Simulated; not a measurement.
## What other settings do to the phonons of SbP (model cell, started as CsCl type)

Which inputs matter for the phonons of SbP (model cell, started as CsCl type), and which break the run?

Program: an electronic-structure code. Level of theory: DFT PBEsol, scalar-relativistic, plane waves, PAW. Results are calculated unless marked as measured.

The structure was built from a prototype and need not be the compound's stable phase.

### Step 1. The structure

It takes space group Pm-3m (No. 221, cubic). Conventional cell: a = 3.407 Å, b = 3.407 Å, c = 3.407 Å, α = 90.00°, β = 90.00°, γ = 90.00°. Sb has 8 P at 2.95 Å nearest. Nearest to P lie 8 Sb at 2.95 Å. Farther neighbours are not listed.

### Step 2. Zone-centre response

The cell comes from relaxations at this level that are not shown. The zone centre comes first: it holds the modes that light can see, as far as symmetry allows. No field response is asked, since the mesh shows no gap.

Input file input.yaml:

```yaml
crystal:
  lattice:
    - [3.4073349826, 0.0, 0.0]
    - [0.0, 3.4073349826, 0.0]
    - [0.0, 0.0, 3.4073349826]
  atoms:
    - { symbol: Sb, position: [0.0, 0.0, 0.0] }
    - { symbol: P, position: [0.5, 0.5, 0.5] }
kpoints:
  mp_grid: { grid: [12, 12, 12] }
hamiltonian:
  xc: pbesol
scf:
  occupations: { method: methfessel_paxton, width: 0.15 }
output:
  eigenvalues: true
phonons:
  method: dfpt
```

Run with:

```console
$ dft run input.yaml --threads 4 --pin off --max-ram 7168MiB --backend cpu --events-out ev --progress --plain --runs-dir out
```

Numbers of over 12 decimals in the logs are rounded to 6 here.

Log:

```text
Engine: dft, aarch64-unknown-linux-gnu
Pseudopotentials: kind: paw
Pseudopotential: Sb, paw, valence charge 15, recommended cutoff 420 eV (normal), Sb.paw
Pseudopotential: P, paw, valence charge 5, recommended cutoff 420 eV (normal), P.paw
Functional definition: PBEsol
  exchange = pbesol_x
  correlation = pbesol_c
Crystal: 2 atoms, lattice volume = 39.559 Å³
Basis set: ecut = 420 eV, 751 PW (Γ), exchange–correlation on 48×48×48 points (8 copies of the dense FFT grid, shifted against one another)
Bands: 14, of which v1, the nominal top of the filled ones, is band 10 counted from 1 (9 counted from 0)
Symmetry: 48 space group operations
k-points: 196 of 1728 (irreducible under 8 space group operations, time reversal used)
Non-local potential: Sb, projectors of the file, l = 0: 2, l = 1: 2, l = 2: 2, l = 3: 2
Non-local potential: P, projectors of the file, l = 0: 2, l = 1: 2, l = 2: 2
PAW form: soft (Blöchl's): semilocal exchange-correlation on the pseudo side does not see the compensation charge
PAW frozen core: Sb, regenerated for the run's functional, and the local potential with it (the file was generated under x = pbe(κ = 0.804, μ = 0.219515), c = pbe(β = 0.066725))
PAW frozen core: P, regenerated for the run's functional, and the local potential with it (the file was generated under x = pbe(κ = 0.804, μ = 0.219515), c = pbe(β = 0.066725))
PAW one-centre angular grid: Sb, 590 points (default); XC on 64 Gauss nodes
PAW one-centre angular grid: P, 110 points (default); XC on 64 Gauss nodes
Initial density: superposition of atomic densities (neutral atoms: chi_scale 0, normalization atom), corrected by the library's trained network
Initial wavefunctions: pseudopotential atomic-orbital guess
Functional: x = pbesol(κ = 0.804, μ = 0.123457), c = pbesol(β = 0.046)
SCF iter   1: F=—  HF=-7147.366557 eV  |F-HF|=—  |Δ(HF+E_count)|=         —  Δρ=7.32e-3  dr2=4.40e-2  ethr=1.77e-3  ⟨swp⟩=5.3  Hψ=15765  notcnv=0
preconditioner: auto → none  [metal: Δε(μ)=0.016 eV  Ē_g=9.622 eV  σ=0.150 eV  W_gap=0.09  n_scr=6 (ndim 8)  ℏωp=18.7 eV  f_vac=0.000  D(μ)=1.07/eV (n_scr^D=6)  sad-step TF]
SCF iter   2: F=—  HF=-7147.361216 eV  |F-HF|=—  |Δ(HF+E_count)|=   5.34e-3  S|Δr|=    0.00e0  Δρ=5.70e-3  dr2=2.81e-2  ethr=2.20e-4  ⟨swp⟩=1.0  Hψ=4320  notcnv=0
SCF iter   3: F=—  HF=-7147.354170 eV  |F-HF|=—  |Δ(HF+E_count)|=   7.05e-3  S|Δr|=    0.00e0  Δρ=1.85e-3  dr2=3.01e-3  ethr=1.40e-4  ⟨swp⟩=1.1  Hψ=2743  notcnv=0
SCF iter   4: F=—  HF=-7147.353589 eV  |F-HF|=—  |Δ(HF+E_count)|=   5.82e-4  S|Δr|=    0.00e0  Δρ=2.61e-4  dr2=3.04e-5  ethr=1.50e-5  ⟨swp⟩=2.0  Hψ=3413  notcnv=0
SCF iter   5: F=—  HF=-7147.353575 eV  |F-HF|=—  |Δ(HF+E_count)|=   1.37e-5  S|Δr|=    0.00e0  Δρ=7.78e-5  dr2=7.77e-7  ethr=1.52e-7  ⟨swp⟩=2.0  Hψ=4666  notcnv=0
SCF iter   6: F=—  HF=-7147.353575 eV  |F-HF|=—  |Δ(HF+E_count)|=   2.35e-7  S|Δr|=    0.00e0  Δρ=1.25e-5  dr2=1.27e-7  ethr=3.89e-9  ⟨swp⟩=2.0  Hψ=4717  notcnv=0
SCF iter   7: F=—  HF=-7147.353575 eV  |F-HF|=—  |Δ(HF+E_count)|=   3.38e-8  S|Δr|=    0.00e0  Δρ=2.10e-6  dr2=3.77e-9  ethr=6.33e-10  ⟨swp⟩=1.8  Hψ=3188  notcnv=0
SCF iter   8: F=—  HF=-7147.353575 eV  |F-HF|=—  |Δ(HF+E_count)|=  9.52e-10  S|Δr|=    0.00e0  Δρ=2.25e-7  dr2=3.20e-11  ethr=1.88e-11  ⟨swp⟩=2.0  Hψ=3364  notcnv=0
SCF iter   9: F=-7147.353575 eV  HF=-7147.353575 eV  |F-HF|=3.64e-12  |Δ(HF+E_count)|=  9.09e-12  S|Δr|=    0.00e0  Δρ=2.13e-8  dr2=1.96e-13  ethr=1.00e-12  ⟨swp⟩=8.0  Hψ=14287  notcnv=0
SCF 1 converged in 9 iterations: F = -7147.353575 eV  dr2 = 1.96e-13
  greatest PAW one-centre occupation: 0.997 electrons in one spin orbital (limit 2), on the Sb atom at site 0 (counted from 0), in its partial waves of l = 2
DFPT response loops at Γ: preconditioner auto → Kerker (q_TF=auto, 2.435 Å⁻¹) (partly filled bands, converged f_vac=0.000); β = 1.00, the filter's whole step (`scf.mixing.beta` (0.50) is not read by the response loops under this deck's `scf.mixing.preconditioner`; to damp them name `kerker` or `kerker_dos`, under which they read `scf.mixing.beta`, and type it under 1.00, their step now; both keys bind the ground state too); Broyden in place of MSR1
SCF converged after 9 iterations
Stability not checked: this state was not tested for a lower state beside it, because cold or Methfessel-Paxton smearing, or corrected tetrahedra, fill the levels in a way that the test cannot read (fill_not_monotonic; see scf.lower_state_search)
Free energy (F): -7147.353575 eV
Harris-Foulkes:  -7147.353575 eV  (|F-HF|=3.64e-12)
Internal energy: -7147.353937 eV  (E = F + TS)
E sigma→0 (E₀):  -7147.353665 eV
Entropy (-TS):   0.000362 eV (0.181 meV/atom)
Fermi energy:    11.929160 eV
--- Per-component energies (eV) ---
  E_band       = -111.410792
  E_kinetic    = 276.930024
  E_local      = -1507.055897  (includes V_loc(G=0)·N_el)
  E_nonlocal   = 397.735419
  E_hartree    = 689.584063
  E_xc         = -198.916637
  E_vxc        = -157.891153  (∫ρ·V_xc dr)
  E_paw        = -5053.002691  (= ΣΔE_a)
  E_vpaw       = -500.297327  (= ΣTr[D̂ρ^β])
  E_aug_tail   = 0.000001  (compensation charges beyond the density's cutoff)
  E_ewald      = -1753.006171
  E_core_change = 0.377953  (= ΣΔE_core)
  E_smearing   = 0.000362  (= −TS)
  E_closure    = -0.000000  (closes the sum)
  Σ components = -7147.353575   (vs F -7147.353575, Δ=0.00e0)
--- Band table (eV; the first three rows and the last of 196) ---
  k-point 0: bands = [... 6 lower, 6.9155, 9.6852, 9.6852, 9.6852, 14.9456, 14.9456, 18.5027, 18.5027]
  k-point 1: bands = [... 6 lower, 6.4993, 9.7283, 9.7716, 9.7716, 15.0222, 15.4907, 18.1563, 18.1733]
  k-point 2: bands = [... 6 lower, 5.4795, 9.9138, 10.0284, 10.0284, 15.2511, 16.4087, 17.3301, 17.3301]
  k-point 195: bands = [... 6 lower, 5.0699, 8.5798, 8.5798, 8.5798, 8.7281, 8.7281, 8.7281, 28.0563]
--- Phonons (Γ-DFPT): 2 representative perturbations + reference, on 196 of 1728 k-points (Σ response iterations 5) ---
  k mesh reduced under 8 symmetry operations, with k and −k counted as one. Each operation leaves every solved perturbation unchanged. A smaller set is not used because it would not reduce the number of displacements times k-points to solve
  ASR residual: 2.028e-5 → 0.000e0 eV/Å²; symmetrization residual: 3.447e-6 eV/Å²
  ASR residual per site (eV/Å²): 8.48e-6 2.03e-5
  Γ frequencies (cm⁻¹): -45.15 -45.15 -45.15 0.00 0.00 0.00
  non-analytic LO–TO correction: not included (Born effective charges unavailable; polar crystals: no LO–TO splitting at Γ)
```

It took 5.8 s on 4 threads of Arm Neoverse V2, shared host; peak memory 0.63 GiB.

This step gave:

```yaml
volume_per_atom: 19.78 Å³
gap_on_the_k_mesh: 0 eV
sum_rule_residual_before_enforcement: 2.03e-5 eV/Å²
point_group: m-3m
highest_optical_mode_at_the_zone_centre_no_lo_to_term: -45.15 cm⁻¹
lowest_optical_zone_centre_mode: -45.15 cm⁻¹
```

Patterns of degenerate modes are one choice out of their space. The modes at Γ (shares of kinetic energy by element, %) (negative means imaginary):

| mode | frequency (cm⁻¹) | symmetry | Sb % | P % |
| --- | --- | --- | --- | --- |
| 1 | -45.1 | T1u | 20 | 80 |
| 2 | -45.1 | T1u | 20 | 80 |
| 3 | -45.1 | T1u | 20 | 80 |
| 4 | 0.0 | acoustic | 80 | 20 |
| 5 | 0.0 | acoustic | 80 | 20 |
| 6 | 0.0 | acoustic | 80 | 20 |

Displacements in mode 3 (-45.1 cm⁻¹), the largest set to 1:
```
Sb1  0.00  0.00 -0.25
P2   0.00  0.00  1.00
```

Before it was imposed, the acoustic sum rule was missed by 2.0e-5 eV/Å². Small misses are needed for a sound result but don't prove that mesh and cutoff are converged. The lowest optical mode is imaginary, 45.1i cm⁻¹, so the energy falls along it.

### Step 3. Response at finite wavevector

Stability and thermal properties need the whole zone. Linear response on a 4×4×4 q mesh gives force constants as far as a supercell of that size would.

Edit input.yaml of step 2 so:

```diff
@@ -18 +18,8 @@
   method: dfpt
+  qmesh: [4, 4, 4]
+  temperatures: { t_max: 1000, t_step: 50 }
+  qpath:
+    path:
+      - [[0.0, 0.0, 0.0], [0.0, 0.5, 0.0], [0.5, 0.5, 0.0], [0.0, 0.0, 0.0], [0.5, 0.5, 0.5], [0.0, 0.5, 0.0]]
+      - [[0.5, 0.5, 0.5], [0.5, 0.5, 0.0]]
+    npoints: 10
```

Log:

```text
[...]
Crystal: 2 atoms, lattice volume = 39.559 Å³
Basis set: ecut = 420 eV, 751 PW (Γ), exchange–correlation on 48×48×48 points (8 copies of the dense FFT grid, shifted against one another)
Bands: 14, of which v1, the nominal top of the filled ones, is band 10 counted from 1 (9 counted from 0)
Symmetry: 48 space group operations
k-points: 84 of 1728
[...]
SCF iter   1: F=—  HF=-7147.366550 eV  |F-HF|=—  |Δ(HF+E_count)|=         —  Δρ=7.32e-3  dr2=4.40e-2  ethr=1.77e-3  ⟨swp⟩=5.4  Hψ=6776  notcnv=0
[...]
SCF iter   9: F=-7147.353575 eV  HF=-7147.353575 eV  |F-HF|=9.09e-13  |Δ(HF+E_count)|=  5.46e-12  S|Δr|=    0.00e0  Δρ=1.85e-8  dr2=1.46e-13  ethr=1.00e-12  ⟨swp⟩=8.0  Hψ=6127  notcnv=0
SCF 1 converged in 9 iterations: F = -7147.353575 eV  dr2 = 1.46e-13
[...]
iter 1 solved again at ethr=7.73e-8 eV; its pass at ethr=3.10e-3 eV (dr2=1.55e-5 eV) is discarded
SCF iter   1: F=—  HF=-7147.353576 eV  |F-HF|=—  |Δ(HF+E_count)|=         —  Δρ=6.76e-7  dr2=9.65e-11  ethr=7.73e-8  ⟨swp⟩=3.8  Hψ=10525  notcnv=0
eigensolver tolerance schedule: the retry pair's looser diagonalisation over-reported the residual by 160259.94 of it (diagonalisation noise at an unbounded share of the residual, at the tolerance the schedule requests for it); recorded, not acted on — ethr = c·dr2/N_el stays at c = 1.0e-1
[...]
SCF iter   2: F=—  HF=-7147.353575 eV  |F-HF|=—  |Δ(HF+E_count)|=   5.41e-7  S|Δr|=    0.00e0  Δρ=5.36e-7  dr2=6.80e-11  ethr=1.00e-12  ⟨swp⟩=3.3  Hψ=2717  notcnv=0
[...]
SCF iter   4: F=-7147.353575 eV  HF=-7147.353575 eV  |F-HF|=9.09e-12  |Δ(HF+E_count)|=  7.28e-12  S|Δr|=    0.00e0  Δρ=1.42e-7  dr2=3.96e-12  ethr=1.00e-12  ⟨swp⟩=4.3  Hψ=3618  notcnv=0
SCF 2 converged in 4 iterations: F = -7147.353575 eV  dr2 = 3.96e-12
phonons: the bands overlap, so this run is a metal and interpolates without the dipole-dipole term. If the crystal is really an insulator or semiconductor, its LO-TO splitting is missing
NSCF: frozen V_eff on 84 k-points
WARN: eigensolver did not converge in 3 slots of this pass, the one above among them; of largest residual over every band (k=81): 1 band(s) unlocked (lowest unlocked band 13, counted from 0; max residual 3.14e-5 eV among the unlocked bands, 3.14e-5 eV over every band); of lowest unlocked band (k=81): band 13
[...]
DFPT response loops at q = (0, 0, 0) (fractional): preconditioner auto → Kerker (q_TF=auto, 2.435 Å⁻¹) (partly filled bands, converged f_vac=0.000); β = 1.00, the filter's whole step (`scf.mixing.beta` (0.50) is not read by the response loops under this deck's `scf.mixing.preconditioner`; to damp them name `kerker` or `kerker_dos`, under which they read `scf.mixing.beta`, and type it under 1.00, their step now; both keys bind the ground state too); Broyden in place of MSR1
[...]
SCF converged after 9 iterations
[...]
Free energy (F): -7147.353575 eV
[...]
Internal energy: -7147.353937 eV  (E = F + TS)
E sigma→0 (E₀):  -7147.353665 eV
Entropy (-TS):   0.000362 eV (0.181 meV/atom)
Fermi energy:    11.929160 eV
[...]
--- Band table (eV; the first three rows and the last of 84) ---
  k-point 0: bands = [... 6 lower, 6.9155, 9.6852, 9.6852, 9.6852, 14.9456, 14.9456, 18.5027, 18.5027]
  k-point 1: bands = [... 6 lower, 6.4993, 9.7283, 9.7716, 9.7716, 15.0222, 15.4907, 18.1563, 18.1733]
  k-point 2: bands = [... 6 lower, 5.4795, 9.9138, 10.0284, 10.0284, 15.2511, 16.4087, 17.3301, 17.3301]
  k-point 83: bands = [... 6 lower, 5.0699, 8.5798, 8.5798, 8.5798, 8.7281, 8.7281, 8.7281, 28.0563]
--- Phonons (Γ-DFPT): 2 representative perturbations + reference (Σ response iterations 5) ---
  ASR residual: 2.507e-5 → 0.000e0 eV/Å²; symmetrization residual: 5.521e-6 eV/Å²
  ASR residual per site (eV/Å²): 1.69e-5 2.51e-5
  Γ frequencies (cm⁻¹): -45.15 -45.15 -45.15 0.00 0.00 0.00
--- Phonons (arbitrary-q DFPT): 10 irreducible q on the 4×4×4 mesh ---
  q = [0.0000, 0.0000, 0.0000] (star 1, of the zone-centre solve; hermiticity 5.96e-5, symmetrization 1.18e-10): -45.15 -45.15 -45.15 -0.00 -0.00 0.00
  q = [0.0000, 0.0000, 0.2500] (star 6, 4 solved perturbations in 1848 linear systems a pass and spin channel, the states on 588 of 1728 k-point pairs; hermiticity 6.48e-6, symmetrization 2.11e-12): -82.89 -82.89 38.33 38.33 55.53 114.69
[...]
q = [0.0000, 0.2500, -0.5000] (star 12, 6 solved perturbations on 588 of 1728 k-point pairs; hermiticity 3.03e-6, symmetrization 6.87e-9): -112.27 -45.45 63.75 94.07 114.13 154.09
[...]
sum rule: each row above includes the acoustic sum rule's correction from the zone centre's row sums; it moved no ω² by more than (0.47 cm⁻¹)²
  mesh force constants: q→R imaginary residual 6.77e-19; ASR residual 2.507e-5 → 0.000e0 eV/Å²; symmetrization residual 1.776e-15 eV/Å²
  interpolated dispersion: 62 rows × 6 modes
  density of states and harmonic sums: on the 20×20×20 q-mesh, interpolated from the force constants of a 4×4×4 supercell (no non-analytic term)
  largest difference from the sums on the solved wave vectors: F 1.02e-2 eV, S 2.06e-5 and C_V 1.03e-5 eV/K
  zero-point energy: 0.025650 eV/cell   skipped modes (ω ≤ 0): 419, of them read as no rigid motion or as one in doubt: 416 (1.432e0 modes/cell left out, lowest -150.84 cm⁻¹)   left out of the sums: 2.39e-1 of the cell's modes: C_V's classical limit lies that fraction below 3 k_B per atom; for a crystal, a wire or a layer, F and S can be off by more, and a phonons.interpolated_qmesh denser along its periods is the remedy for the sampling
```

Run time: 2.5 min. Hardware: 4 threads; peak memory 1.6 GiB; 9.6 min of CPU time.

Numbers from this step:

- sum-rule residual before enforcement: 2.51e-5 eV/Å²
- lowest frequency on the path: -150.8 cm⁻¹
- highest frequency on the path or at a solved wavevector: 196 cm⁻¹
- lowest mode on the q mesh (acoustic modes at Γ apart): -150.8 cm⁻¹

Frequencies (cm⁻¹) solved at each irreducible wavevector; negative means imaginary. Frequencies by wavevector, by row:

| q in reciprocal lattice units | star | mode 1 | mode 2 | mode 3 | mode 4 | mode 5 | mode 6 |
| --- | --- | --- | --- | --- | --- | --- | --- |
| 0 0 0 | 1 | -45.1 | -45.1 | -45.1 | 0 | 0 | 0 |
| 0 0 0.25 | 6 | -82.9 | -82.9 | 38.3 | 38.3 | 55.5 | 114.7 |
| 0 0 -0.5 | 3 | -29.7 | -29.7 | -17.2 | -17.2 | 131.5 | 196 |
| 0 0.25 0.25 | 12 | -82.7 | -80.2 | 19.8 | 68.1 | 70.2 | 143.8 |
| 0 0.25 -0.5 | 12 | -112.3 | -45.5 | 63.8 | 94.1 | 114.1 | 154.1 |
| 0 -0.5 -0.5 | 3 | -150.8 | -72.5 | 50.7 | 50.7 | 80.6 | 80.6 |
| 0.25 0.25 0.25 | 8 | 58.2 | 70.2 | 70.2 | 95.5 | 108.7 | 108.7 |
| 0.25 0.25 -0.5 | 12 | 39.6 | 71.2 | 78.5 | 105 | 135.9 | 150.4 |
| 0.25 -0.5 -0.5 | 6 | 48.5 | 91.2 | 91.2 | 96.9 | 122.2 | 122.2 |
| -0.5 -0.5 -0.5 | 1 | 105.3 | 105.3 | 105.3 | 181.8 | 181.8 | 181.8 |

Symmetry leaves 10 wavevectors to solve. The lowest mode among them, the acoustic zeros apart, lies at q = (0, -0.5, -0.5) and is imaginary, 150.8i cm⁻¹, so the energy falls along it.

### Step 4. Test: a smaller cell

The change under test: a smaller cell. A smaller cell should stiffen most modes. Against the base run the input also has a 2×2×2 q mesh and a cap on SCF iterations.

Edit input.yaml of step 3 so:

```diff
@@ -2,5 +2,5 @@
   lattice:
-    - [3.4073349826, 0.0, 0.0]
-    - [0.0, 3.4073349826, 0.0]
-    - [0.0, 0.0, 3.4073349826]
+    - [3.2369682335, 0.0, 0.0]
+    - [0.0, 3.2369682335, 0.0]
+    - [0.0, 0.0, 3.2369682335]
   atoms:
@@ -14,2 +14,3 @@
   occupations: { method: methfessel_paxton, width: 0.15 }
+  max_iter: 80
 output:
@@ -18,3 +19,3 @@
   method: dfpt
-  qmesh: [4, 4, 4]
+  qmesh: [2, 2, 2]
   temperatures: { t_max: 1000, t_step: 50 }
```

Log:

```text
[...]
Crystal: 2 atoms, lattice volume = 33.917 Å³
Basis set: ecut = 420 eV, 691 PW (Γ), exchange–correlation on 48×48×48 points (8 copies of the dense FFT grid, shifted against one another)
Bands: 14, of which v1, the nominal top of the filled ones, is band 10 counted from 1 (9 counted from 0)
Symmetry: 48 space group operations
k-points: 84 of 1728
[...]
SCF iter   1: F=—  HF=-7147.070729 eV  |F-HF|=—  |Δ(HF+E_count)|=         —  Δρ=4.51e-3  dr2=9.88e-3  ethr=1.77e-3  ⟨swp⟩=5.3  Hψ=6675  notcnv=0
[...]
SCF iter   8: F=-7147.067211 eV  HF=-7147.067211 eV  |F-HF|=3.64e-12  |Δ(HF+E_count)|=  9.28e-11  S|Δr|=    0.00e0  Δρ=3.43e-8  dr2=2.77e-13  ethr=1.00e-12  ⟨swp⟩=6.7  Hψ=5838  notcnv=0
SCF 1 converged in 8 iterations: F = -7147.067211 eV  dr2 = 2.77e-13
[...]
SCF iter   4: F=-7147.067211 eV  HF=-7147.067211 eV  |F-HF|=5.46e-12  |Δ(HF+E_count)|=  7.28e-12  S|Δr|=    0.00e0  Δρ=1.55e-7  dr2=3.55e-12  ethr=1.00e-12  ⟨swp⟩=2.9  Hψ=3236  notcnv=0
SCF 2 converged in 4 iterations: F = -7147.067211 eV  dr2 = 3.55e-12
[...]
SCF converged after 8 iterations
[...]
Free energy (F): -7147.067211 eV
[...]
Internal energy: -7147.065097 eV  (E = F + TS)
E sigma→0 (E₀):  -7147.066682 eV
Entropy (-TS):   -0.002114 eV (-1.057 meV/atom)
Fermi energy:    14.764373 eV
[...]
--- Band table (eV; the first three rows and the last of 84) ---
  k-point 0: bands = [... 6 lower, 10.6146, 12.0157, 12.0157, 12.0157, 17.1980, 17.1980, 22.7481, 22.7481]
  k-point 1: bands = [... 6 lower, 9.7502, 12.1158, 12.1158, 12.4015, 17.2778, 17.8805, 22.2444, 22.2444]
  k-point 2: bands = [... 6 lower, 8.2098, 12.4137, 12.4137, 12.8923, 17.5154, 19.3745, 21.0689, 21.0689]
  k-point 83: bands = [... 6 lower, 8.2223, 10.6245, 10.6245, 10.6245, 10.7506, 10.7506, 10.7506, 32.2603]
[...]
ASR residual: 2.747e-5 → 0.000e0 eV/Å²; symmetrization residual: 2.025e-6 eV/Å²
  ASR residual per site (eV/Å²): 2.75e-5 1.84e-5
  Γ frequencies (cm⁻¹): 0.00 0.00 0.00 154.37 154.37 154.37
--- Phonons (arbitrary-q DFPT): 4 irreducible q on the 2×2×2 mesh ---
[...]
interpolated dispersion: 62 rows × 6 modes
[...]
```

Run time: 29 s. Hardware: 4 threads; peak memory 0.74 GiB; 1.8 min of CPU time.

The run finished. A setting was moved off its sound value on purpose, so it serves as a test and not as the result.

The fault put into the input: a cell 5 % too short on each side.

[end of part 1 of 2]

[Logs are printed without paths, hosts, clocks, repeated set-up lines and the standing remarks that a program may print on its own settings, such as how far it seeks lower states.]

[Hosts, paths, dates, database ids (printed as entryN), source tags and the programs' standing remarks are cut or masked in the printed files.]
